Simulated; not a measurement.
## C(111) slab, H on the bottom face (80 atoms): cheaper and dearer calculations compared

Aim: see how far forces and energy of C(111) slab, H on the bottom face (80 atoms) move when the settings change, and what each change costs. A setting counts as converged where the r.m.s. difference of forces stays under 1 % of the r.m.s. force.

Calculated with an electronic-structure code; Kohn-Sham DFT, PBE+D4, PAW (set soft_2), plane waves.

## 1. The structure

The cell holds 80 atoms: 64 C and 16 H. Its edges and angles: a = 10.089 Å, b = 10.089 Å, c = 15.664 Å, α = 90.0°, β = 90.0°, γ = 120.0°. It derives from C (diamond-structure). Diamond-structure C (a = 3.567 Å), (111) slab of 4 atomic planes, 4 x 4 surface cells, H on the broken bonds of the bottom face, 12 Å of vacuum; displaced by a Gaussian of 0.02 Å. Regions: slab, 64 atoms (64 C); hydrogen, 16 atoms (16 H). Vacuum lies along c.

Limits known from the start: The main run has no spin polarisation, so any moments at edges, vacancies or dangling bonds can't form in it.

## 2. Plane-wave single point

The first run fixes the reference, at a cutoff of 420 eV.

Contents of input.yaml:

```yaml
crystal:
  lattice:
    - [10.089, 0.0, 0.0]
    - [-5.0445, 8.73733, 0.0]
    - [0.0, 0.0, 15.66426]
  atoms:
    - { symbol: C, position: [0.33323, 0.92012, 0.48612] }
    - { symbol: C, position: [0.25078, 0.00094, 0.45298] }
    - { symbol: C, position: [0.16558, 0.8344, 0.61785] }
    - { symbol: C, position: [0.3339, 0.91574, 0.58303] }
    - { symbol: C, position: [0.33679, 0.66547, 0.48598] }
    - { symbol: C, position: [0.25229, 0.75159, 0.45481] }
    - { symbol: C, position: [0.16044, 0.5792, 0.61742] }
    - { symbol: C, position: [0.33192, 0.66566, 0.58461] }
    - { symbol: C, position: [0.58204, 0.91361, 0.48443] }
    - { symbol: C, position: [0.49789, 0.99767, 0.45205] }
    - { symbol: C, position: [0.41743, 0.83899, 0.61919] }
    - { symbol: C, position: [0.58323, 0.91699, 0.58369] }
    - { symbol: C, position: [0.33184, 0.41501, 0.48562] }
    - { symbol: C, position: [0.24836, 0.50427, 0.45172] }
    - { symbol: C, position: [0.1655, 0.33324, 0.6193] }
    - { symbol: C, position: [0.33387, 0.41679, 0.58325] }
    - { symbol: C, position: [0.5871, 0.6694, 0.48454] }
    - { symbol: C, position: [0.50254, 0.75157, 0.4536] }
    - { symbol: C, position: [0.416, 0.57923, 0.61369] }
    - { symbol: C, position: [0.58411, 0.66657, 0.58594] }
    - { symbol: C, position: [0.83275, 0.91547, 0.48567] }
    - { symbol: C, position: [0.74804, 0.99988, 0.4522] }
    - { symbol: C, position: [0.66518, 0.83037, 0.61777] }
    - { symbol: C, position: [0.83337, 0.91626, 0.5825] }
    - { symbol: C, position: [0.33539, 0.16275, 0.48191] }
    - { symbol: C, position: [0.24885, 0.25069, 0.45184] }
    - { symbol: C, position: [0.16766, 0.08484, 0.6166] }
    - { symbol: C, position: [0.33364, 0.16429, 0.58494] }
    - { symbol: C, position: [0.5848, 0.41763, 0.48625] }
    - { symbol: C, position: [0.50213, 0.49844, 0.45178] }
    - { symbol: C, position: [0.41466, 0.33274, 0.61706] }
    - { symbol: C, position: [0.58767, 0.4198, 0.58302] }
    - { symbol: C, position: [0.83521, 0.66955, 0.4843] }
    - { symbol: C, position: [0.75256, 0.75218, 0.45311] }
    - { symbol: C, position: [0.66549, 0.58506, 0.61546] }
    - { symbol: C, position: [0.83467, 0.6704, 0.58161] }
    - { symbol: C, position: [0.08364, 0.91899, 0.48558] }
    - { symbol: C, position: [0.99993, 0.00181, 0.45263] }
    - { symbol: C, position: [0.91818, 0.83194, 0.61647] }
    - { symbol: C, position: [0.08323, 0.91843, 0.58539] }
    - { symbol: C, position: [0.58214, 0.16349, 0.4847] }
    - { symbol: C, position: [0.49967, 0.25011, 0.45178] }
    - { symbol: C, position: [0.42125, 0.08676, 0.61805] }
    - { symbol: C, position: [0.58374, 0.16682, 0.58376] }
    - { symbol: C, position: [0.83116, 0.41397, 0.48364] }
    - { symbol: C, position: [0.75309, 0.5038, 0.45207] }
    - { symbol: C, position: [0.66892, 0.33523, 0.61617] }
    - { symbol: C, position: [0.83303, 0.41452, 0.58424] }
    - { symbol: C, position: [0.08138, 0.66677, 0.48522] }
    - { symbol: C, position: [0.99532, 0.75035, 0.45496] }
    - { symbol: C, position: [0.91342, 0.57995, 0.61409] }
    - { symbol: C, position: [0.08452, 0.66749, 0.58177] }
    - { symbol: C, position: [0.83404, 0.16632, 0.4854] }
    - { symbol: C, position: [0.75304, 0.25434, 0.4512] }
    - { symbol: C, position: [0.6626, 0.08177, 0.61628] }
    - { symbol: C, position: [0.83475, 0.16695, 0.58446] }
    - { symbol: C, position: [0.08581, 0.42067, 0.48413] }
    - { symbol: C, position: [0.00012, 0.50201, 0.45355] }
    - { symbol: C, position: [0.92191, 0.33524, 0.61624] }
    - { symbol: C, position: [0.08132, 0.41362, 0.58289] }
    - { symbol: C, position: [0.08756, 0.16713, 0.48584] }
    - { symbol: C, position: [0.00041, 0.2513, 0.45426] }
    - { symbol: C, position: [0.91711, 0.08267, 0.6175] }
    - { symbol: C, position: [0.08429, 0.16717, 0.58183] }
    - { symbol: H, position: [0.2487, 0.00048, 0.38457] }
    - { symbol: H, position: [0.24595, 0.75027, 0.38129] }
    - { symbol: H, position: [0.50273, 0.00534, 0.38227] }
    - { symbol: H, position: [0.24749, 0.49654, 0.3845] }
    - { symbol: H, position: [0.49903, 0.74839, 0.38386] }
    - { symbol: H, position: [0.7496, 0.00046, 0.38407] }
    - { symbol: H, position: [0.25011, 0.25287, 0.38329] }
    - { symbol: H, position: [0.49892, 0.49705, 0.38448] }
    - { symbol: H, position: [0.74912, 0.74977, 0.38386] }
    - { symbol: H, position: [0.00284, 0.00032, 0.38176] }
    - { symbol: H, position: [0.49643, 0.24681, 0.38143] }
    - { symbol: H, position: [0.74977, 0.49574, 0.38084] }
    - { symbol: H, position: [0.00143, 0.74878, 0.38255] }
    - { symbol: H, position: [0.75149, 0.24909, 0.38206] }
    - { symbol: H, position: [0.99611, 0.49593, 0.38326] }
    - { symbol: H, position: [0.00104, 0.25007, 0.38312] }
kpoints:
  mp_grid: { grid: [2, 2, 1] }
hamiltonian:
  xc: pbe
  dispersion: d4
scf:
  occupations: { method: gaussian, width: 0.05 }
output:
  forces: true
  populations: true
  dos:
    method: { smearing: { sigma: 0.08 } }
    de: 0.1
    projected:
      site_lists:
        C: [C]
        H: [H]
        slab: [0, 1, 2, 3, 4, 5, 6, 7, 8, 9, 10, 11, 12, 13, 14, 15, 16, 17, 18, 19, 20, 21, 22, 23, 24, 25, 26, 27, 28, 29, 30, 31, 32, 33, 34, 35, 36, 37, 38, 39, 40, 41, 42, 43, 44, 45, 46, 47, 48, 49, 50, 51, 52, 53, 54, 55, 56, 57, 58, 59, 60, 61, 62, 63]
        hydrogen: [64, 65, 66, 67, 68, 69, 70, 71, 72, 73, 74, 75, 76, 77, 78, 79]
  eigenvalues: true
  write_density: true
  write_potential: true
  volumetric_format: npy
  elf: true
```

On the command line:

```sh
$ dft run input.yaml --threads 4 --pin off --max-ram 8192MiB --backend cpu --events-out ev --progress --plain --runs-dir out
```

Numbers of over 12 decimals in the logs are rounded to 6 here.

The log of the run:

```text
Engine: dft, x86_64-unknown-linux-gnu
Pseudopotentials: kind: paw
Pseudopotential: C, paw, valence charge 4, recommended cutoff 420 eV (normal), C.paw
Pseudopotential: H, paw, valence charge 1, recommended cutoff 420 eV (normal), H.paw
[... 5 lines on functional and potentials left out ...]
Crystal: 80 atoms, lattice volume = 1380.819 Å³
Basis set: ecut = 420 eV, 26945 PW (Γ), exchange–correlation on 144×144×216 points (8 copies of the dense FFT grid, shifted against one another)
Bands: 216, of which v1, the nominal top of the filled ones, is band 136 counted from 1 (135 counted from 0)
Symmetry: 1 space group operations
Space group: P1 (ITA 1), of the structure as read, at distance tolerance 1.1e-4 Å
k-points: 4
[... 5 lines on functional and potentials left out ...]
Initial density: superposition of atomic densities (neutral atoms: chi_scale 0, normalization atom), corrected by the library's trained network
Initial wavefunctions: pseudopotential atomic-orbital guess
Functional: x = pbe(κ = 0.804, μ = 0.219515), c = pbe(β = 0.066725)
SCF iter   1: F=—  HF=-16281.482939 eV  |F-HF|=—  |Δ(HF+E_count)|=         —  Δρ=1.83e-2  dr2=1.45e1  ethr=1.77e-3  ⟨swp⟩=8.2  Hψ=5000  notcnv=0  defer=202
preconditioner: auto → LDOS  [metal: Δε(μ)=0.026 eV  Ē_g=15.002 eV  σ=0.050 eV  W_gap=0.27  n_scr=220 (ndim 8)  ℏωp=16.5 eV  f_vac=0.585  D(μ)=41.76/eV (n_scr^D=298)  β→1.0]
SCF iter   2: F=—  HF=-16280.019857 eV  |F-HF|=—  |Δ(HF+E_count)|=    1.46e0  Δρ=1.68e-2  dr2=1.04e1  ethr=1.77e-3  ⟨swp⟩=2.2  Hψ=1235  notcnv=0  defer=281
SCF iter   3: F=—  HF=-16279.803175 eV  |F-HF|=—  |Δ(HF+E_count)|=   2.17e-1  Δρ=8.60e-3  dr2=3.30e0  ethr=1.77e-3  ⟨swp⟩=2.0  Hψ=599  notcnv=0  defer=281
SCF iter   4: F=—  HF=-16279.658442 eV  |F-HF|=—  |Δ(HF+E_count)|=   1.45e-1  Δρ=5.41e-3  dr2=1.27e0  ethr=1.21e-3  ⟨swp⟩=2.0  Hψ=604  notcnv=0  defer=281
SCF iter   5: F=—  HF=-16279.573036 eV  |F-HF|=—  |Δ(HF+E_count)|=   8.54e-2  Δρ=3.60e-3  dr2=5.00e-1  ethr=4.68e-4  ⟨swp⟩=3.0  Hψ=1029  notcnv=0  defer=268
SCF iter   6: F=—  HF=-16279.547536 eV  |F-HF|=—  |Δ(HF+E_count)|=   2.55e-2  Δρ=2.50e-3  dr2=2.51e-1  ethr=1.84e-4  ⟨swp⟩=2.0  Hψ=617  notcnv=0  defer=268
SCF iter   7: F=—  HF=-16279.536823 eV  |F-HF|=—  |Δ(HF+E_count)|=   1.07e-2  Δρ=1.66e-3  dr2=8.96e-2  ethr=9.24e-5  ⟨swp⟩=2.0  Hψ=632  notcnv=0  defer=268
SCF iter   8: F=—  HF=-16279.533175 eV  |F-HF|=—  |Δ(HF+E_count)|=   3.65e-3  Δρ=8.51e-4  dr2=1.84e-2  ethr=3.30e-5  ⟨swp⟩=2.0  Hψ=680  notcnv=0  defer=268
SCF iter   9: F=—  HF=-16279.533242 eV  |F-HF|=—  |Δ(HF+E_count)|=   6.70e-5  Δρ=6.98e-4  dr2=1.46e-2  ethr=6.75e-6  ⟨swp⟩=2.2  Hψ=745  notcnv=0  defer=268
SCF iter  10: F=—  HF=-16279.533135 eV  |F-HF|=—  |Δ(HF+E_count)|=   1.07e-4  Δρ=2.90e-4  dr2=1.90e-3  ethr=5.36e-6  ⟨swp⟩=1.8  Hψ=606  notcnv=0  defer=268
SCF iter  11: F=—  HF=-16279.533076 eV  |F-HF|=—  |Δ(HF+E_count)|=   5.89e-5  Δρ=1.72e-4  dr2=6.61e-4  ethr=6.97e-7  ⟨swp⟩=1.8  Hψ=845  notcnv=0  defer=268
SCF iter  12: F=—  HF=-16279.533123 eV  |F-HF|=—  |Δ(HF+E_count)|=   4.69e-5  Δρ=1.06e-4  dr2=2.92e-4  ethr=2.43e-7  ⟨swp⟩=1.5  Hψ=732  notcnv=0  defer=268
SCF iter  13: F=—  HF=-16279.533134 eV  |F-HF|=—  |Δ(HF+E_count)|=   1.15e-5  Δρ=6.50e-5  dr2=1.04e-4  ethr=1.07e-7  ⟨swp⟩=1.2  Hψ=597  notcnv=0  defer=268
SCF iter  14: F=—  HF=-16279.533142 eV  |F-HF|=—  |Δ(HF+E_count)|=   7.67e-6  Δρ=3.36e-5  dr2=2.74e-5  ethr=3.83e-8  ⟨swp⟩=2.0  Hψ=643  notcnv=0  defer=268
SCF iter  15: F=—  HF=-16279.533216 eV  |F-HF|=—  |Δ(HF+E_count)|=   7.41e-5  Δρ=2.10e-5  dr2=1.04e-5  ethr=1.01e-8  ⟨swp⟩=2.0  Hψ=1076  notcnv=0  defer=268
SCF iter  16: F=—  HF=-16279.533219 eV  |F-HF|=—  |Δ(HF+E_count)|=   2.54e-6  Δρ=1.11e-5  dr2=2.55e-6  ethr=3.83e-9  ⟨swp⟩=2.2  Hψ=932  notcnv=0  defer=268
SCF iter  17: F=—  HF=-16279.533219 eV  |F-HF|=—  |Δ(HF+E_count)|=   6.23e-7  Δρ=4.60e-6  dr2=4.68e-7  ethr=9.38e-10  ⟨swp⟩=2.2  Hψ=993  notcnv=0  defer=268
SCF iter  18: F=—  HF=-16279.533219 eV  |F-HF|=—  |Δ(HF+E_count)|=   3.79e-8  Δρ=2.95e-6  dr2=1.88e-7  ethr=1.72e-10  ⟨swp⟩=3.0  Hψ=1031  notcnv=0  defer=268
SCF iter  19: F=—  HF=-16279.533219 eV  |F-HF|=—  |Δ(HF+E_count)|=   1.73e-8  Δρ=2.16e-6  dr2=1.11e-7  ethr=3.68e-11  ⟨swp⟩=35.0  Hψ=10674  notcnv=0
SCF iter  20: F=-16279.533219 eV  HF=-16279.533219 eV  |F-HF|=8.56e-9  |Δ(HF+E_count)|=   1.64e-8  Δρ=1.12e-6  dr2=2.98e-8  ethr=3.68e-11  ⟨swp⟩=12.2  Hψ=5877  notcnv=0
SCF 1 converged in 20 iterations: F = -16279.533219 eV  dr2 = 2.98e-8
  greatest PAW one-centre occupation: 0.664 electrons in one spin orbital (limit 2), on the C atom at site 18 (counted from 0), in its partial waves of l = 0
WARN: The output density's exchange-correlation potential varies sharply where the density is thin. Do not read a vacuum level from v_tot or v_xc, or from such a field of the output density. On a cell that repeats whose density bears no net charge and no dipole along the vacuum's axis use v_es (v_loc + v_h of the components); [...]
SCF converged after 20 iterations
Free energy (F): -16279.533219 eV
Harris-Foulkes:  -16279.533219 eV  (|F-HF|=8.56e-9)
Internal energy: -16279.381948 eV  (E = F + TS)
E sigma→0 (E₀):  -16279.457584 eV
Entropy (-TS):   -0.151271 eV (-1.891 meV/atom)
Fermi energy:    0.643556 eV
--- Per-component energies (eV) ---
  E_band       = -2173.312043
  E_kinetic    = 6030.000445
  E_local      = -109480.993823  (includes V_loc(G=0)·N_el)
  E_nonlocal   = 1741.655620
  E_hartree    = 51983.936773
  E_xc         = -3224.456646
  E_vxc        = -4004.474465  (∫ρ·V_xc dr)
  E_paw        = -6351.302996  (= ΣΔE_a)
  E_vpaw       = -427.340794  (= ΣTr[D̂ρ^β])
  E_aug_tail   = -0.021308  (compensation charges beyond the density's cutoff)
  E_ewald      = 43032.119096
  E_disp       = -10.319109  (pairwise vdW)
  E_smearing   = -0.151271  (= −TS)
  E_closure    = 0.000000  (closes the sum)
  Σ components = -16279.533219   (vs F -16279.533219, Δ=0.00e0)
--- Forces (eV/Å), atoms counted from 1 ---
  atom   1  C      0.62611751    -1.39590479    -1.81750346
  atom   2  C     -0.23340603    -0.74822005     1.37115415
  atom   3  C      0.79585937    -0.31802609    -4.21715599
  atom   4  C     -0.73737660     1.06253560     4.73641334
  atom   5  C     -1.51956704     1.11971094    -1.32513232
  atom   6  C     -0.85958554    -0.07632771    -0.78387896
  atom   7  C      0.86318387     1.10014544    -4.18616980
  atom   8  C      0.41897154    -0.32205291     5.52607153
  atom   9  C     -0.12775570     1.21641846    -0.88513263
  atom  10  C      0.33103185     0.65900324     1.35696573
  atom  11  C      0.37993474    -1.10487913    -3.79447807
  atom  12  C     -0.01562886    -0.15982214     4.20988841
  atom  13  C      0.07382203     0.61749158    -1.96228237
  atom  14  C      1.80009352    -1.30826484     2.67723042
[...]
atom  79  H      0.02835222     0.25785014    -0.20398369
  atom  80  H     -0.06946990    -0.04561548     0.14644005
  max |Σ_I F_I| component: 1.44e-4 eV/Å
--- Band table (eV) ---
  k-point 0: bands = ["-20.0318", "-18.6515", "-18.5970", "-18.5721", [... 200 levels ...], "8.8610", "8.9216", "8.9745", "9.0360", "9.0540", "9.0735", "9.0797", "9.0862", "9.1029", "9.4415", "9.5254", "9.5972"]
[...]
--- Löwdin populations: 80 sites ---
  site symbol       q [e]
     0      C      3.9553
     1      C      4.1360
     2      C      3.9955
[...]
79      H      0.8508
  spilling = 0.006903 (of n_electrons = 272.000000)
```

It took 34 s on 4 threads of Intel Xeon 6975P-C (Granite Rapids), shared host; peak memory 5.6 GiB.

In the SCF lines HF is the Harris–Foulkes energy and dr2 the Hartree energy of the density residual, in eV; the loop may stop once dr2 is under the threshold and the program's other checks hold. Hψ counts applications of the Hamiltonian.

The program notes that the exchange-correlation potential is rough where the density is thin.

The run gave:

| Item | Value |
| --- | --- |
| free energy | -16279.5332 eV |
| free energy per atom | -203.4942 eV/atom |
| SCF cycles | 20 |
| r.m.s. force component | 1.808 eV/Å |
| longest force | 5.745 eV/Å |
| Fermi energy | 0.6436 eV |
| levels partly filled by over 2 per cent | 34 |
| spilling of the projection | 0.006903 |

The r.m.s. force component of 1.8 eV/Å sets the scale for the differences below.

## 3. Dispersion D3(BJ)+ATM

One dispersion term is swapped for another; the reference holds D4. Such a term doesn't depend on the density, so the levels stay.

This step: Kohn-Sham DFT, PBE+D3(BJ) with three-body term, PAW (set soft_2), plane waves.

Changes to input.yaml since step 2:

```diff
@@ -11,3 +11,3 @@
   xc: pbe
-  dispersion: d4
+  dispersion: d3bjatm
 scf:
@@ -18,3 +18,3 @@
   dos:
-    method: { smearing: { sigma: 0.08 } }
+    method: { smearing: { sigma: 0.15 } }
     de: 0.1
@@ -27,5 +27 @@
   eigenvalues: true
-  write_density: true
-  write_potential: true
-  volumetric_format: npy
-  elf: true
```

The log of the run:

```text
[...]
Crystal: 80 atoms, lattice volume = 1380.819 Å³
Basis set: ecut = 420 eV, 26945 PW (Γ), exchange–correlation on 144×144×216 points (8 copies of the dense FFT grid, shifted against one another)
Bands: 216, of which v1, the nominal top of the filled ones, is band 136 counted from 1 (135 counted from 0)
Symmetry: 1 space group operations
[...]
k-points: 4
[...]
SCF iter   1: F=—  HF=-16279.918444 eV  |F-HF|=—  |Δ(HF+E_count)|=         —  Δρ=1.83e-2  dr2=1.45e1  ethr=1.77e-3  ⟨swp⟩=8.2  Hψ=5000  notcnv=0  defer=202
[...]
SCF iter  19: F=—  HF=-16277.968724 eV  |F-HF|=—  |Δ(HF+E_count)|=   1.73e-8  Δρ=2.16e-6  dr2=1.11e-7  ethr=3.68e-11  ⟨swp⟩=30.0  Hψ=7731  notcnv=0
SCF iter  20: F=-16277.968724 eV  HF=-16277.968724 eV  |F-HF|=8.89e-9  |Δ(HF+E_count)|=   1.63e-8  Δρ=1.12e-6  dr2=3.01e-8  ethr=3.68e-11  ⟨swp⟩=7.2  Hψ=3060  notcnv=0
SCF 1 converged in 20 iterations: F = -16277.968724 eV  dr2 = 3.01e-8
[...]
SCF converged after 20 iterations
Free energy (F): -16277.968724 eV
[...]
Internal energy: -16277.817453 eV  (E = F + TS)
E sigma→0 (E₀):  -16277.893089 eV
Entropy (-TS):   -0.151271 eV (-1.891 meV/atom)
Fermi energy:    0.643556 eV
[...]
Σ components = -16277.968724   (vs F -16277.968724, Δ=0.00e0)
--- Forces (eV/Å), atoms counted from 1 ---
  atom   1  C      0.62659811    -1.39650122    -1.84377418
  atom   2  C     -0.23333775    -0.74841780     1.34938276
  atom   3  C      0.80218174    -0.31965379    -4.17178799
  atom   4  C     -0.73417571     1.05713545     4.72943366
[...]
atom  80  H     -0.06951930    -0.04564056     0.15495295
  max |Σ_I F_I| component: 1.67e-4 eV/Å
--- Band table (eV) ---
[...]
--- Löwdin populations: 80 sites ---
  site symbol       q [e]
     0      C      3.9553
     1      C      4.1360
     2      C      3.9955
[...]
79      H      0.8508
  spilling = 0.006903 (of n_electrons = 272.000000)
```

It took 31 s on 4 threads; peak memory 5.6 GiB.

Forces differ from the reference by 16 meV/Å r.m.s., 0.89 % of their size.

## 4. Accuracy high

The program's preset is set to high. The cutoff stays at 420 eV, so this doesn't test the plane-wave basis.

This step: Kohn-Sham DFT, PBE+D4, PAW (set soft_2), plane waves.

Changes to input.yaml since step 3:

```diff
@@ -11,3 +11,3 @@
   xc: pbe
-  dispersion: d3bjatm
+  dispersion: d4
 scf:
@@ -18,3 +18,3 @@
   dos:
-    method: { smearing: { sigma: 0.15 } }
+    method: { smearing: { sigma: 0.1 } }
     de: 0.1
@@ -27 +27,2 @@
   eigenvalues: true
+accuracy: high
```

The log of the run:

```text
[...]
Crystal: 80 atoms, lattice volume = 1380.819 Å³
Basis set: ecut = 420 eV, 26945 PW (Γ), exchange–correlation on 160×160×240 points (8 copies of the dense FFT grid, shifted against one another)
Bands: 216, of which v1, the nominal top of the filled ones, is band 136 counted from 1 (135 counted from 0)
Symmetry: 1 space group operations
[...]
k-points: 4
[...]
SCF iter   1: F=—  HF=-16281.482924 eV  |F-HF|=—  |Δ(HF+E_count)|=         —  Δρ=1.83e-2  dr2=1.45e1  ethr=1.77e-3  ⟨swp⟩=8.2  Hψ=5000  notcnv=0  defer=202
[...]
SCF iter  18: F=—  HF=-16279.533219 eV  |F-HF|=—  |Δ(HF+E_count)|=   6.49e-9  Δρ=3.09e-6  dr2=2.21e-7  ethr=1.76e-10  ⟨swp⟩=2.0  Hψ=818  notcnv=0  defer=268
SCF iter  19: F=-16279.533219 eV  HF=-16279.533219 eV  |F-HF|=4.86e-8  |Δ(HF+E_count)|=   3.27e-8  Δρ=1.72e-6  dr2=6.72e-8  ethr=3.68e-11  ⟨swp⟩=28.8  Hψ=8254  notcnv=0
SCF 1 converged in 19 iterations: F = -16279.533219 eV  dr2 = 6.72e-8
[...]
SCF converged after 19 iterations
Free energy (F): -16279.533219 eV
[...]
Internal energy: -16279.381948 eV  (E = F + TS)
E sigma→0 (E₀):  -16279.457584 eV
Entropy (-TS):   -0.151271 eV (-1.891 meV/atom)
Fermi energy:    0.643559 eV
[...]
Σ components = -16279.533219   (vs F -16279.533219, Δ=0.00e0)
--- Forces (eV/Å), atoms counted from 1 ---
  atom   1  C      0.62613133    -1.39589579    -1.81748422
  atom   2  C     -0.23340176    -0.74821916     1.37114693
  atom   3  C      0.79585052    -0.31800777    -4.21716810
  atom   4  C     -0.73736271     1.06255215     4.73633489
[...]
atom  80  H     -0.06947093    -0.04561887     0.14644227
  max |Σ_I F_I| component: 2.70e-4 eV/Å
--- Band table (eV) ---
[...]
--- Löwdin populations: 80 sites ---
  site symbol       q [e]
     0      C      3.9553
     1      C      4.1360
     2      C      3.9955
[...]
79      H      0.8508
  spilling = 0.006903 (of n_electrons = 272.000000)
```

It took 28 s on 4 threads; peak memory 5.7 GiB; 1.8 min of CPU time.

Forces differ from the reference by 0.027 meV/Å r.m.s., 0.0015 % of their size, well within a tolerance of 1 %.

[end of part 1 of 3]

[Logs are printed without paths, hosts, clocks, repeated set-up lines and the standing remarks that a program may print on its own settings, such as how far it seeks lower states.]

[Hosts, paths, dates, database ids (printed as entryN), source tags and the programs' standing remarks are cut or masked in the printed files.]
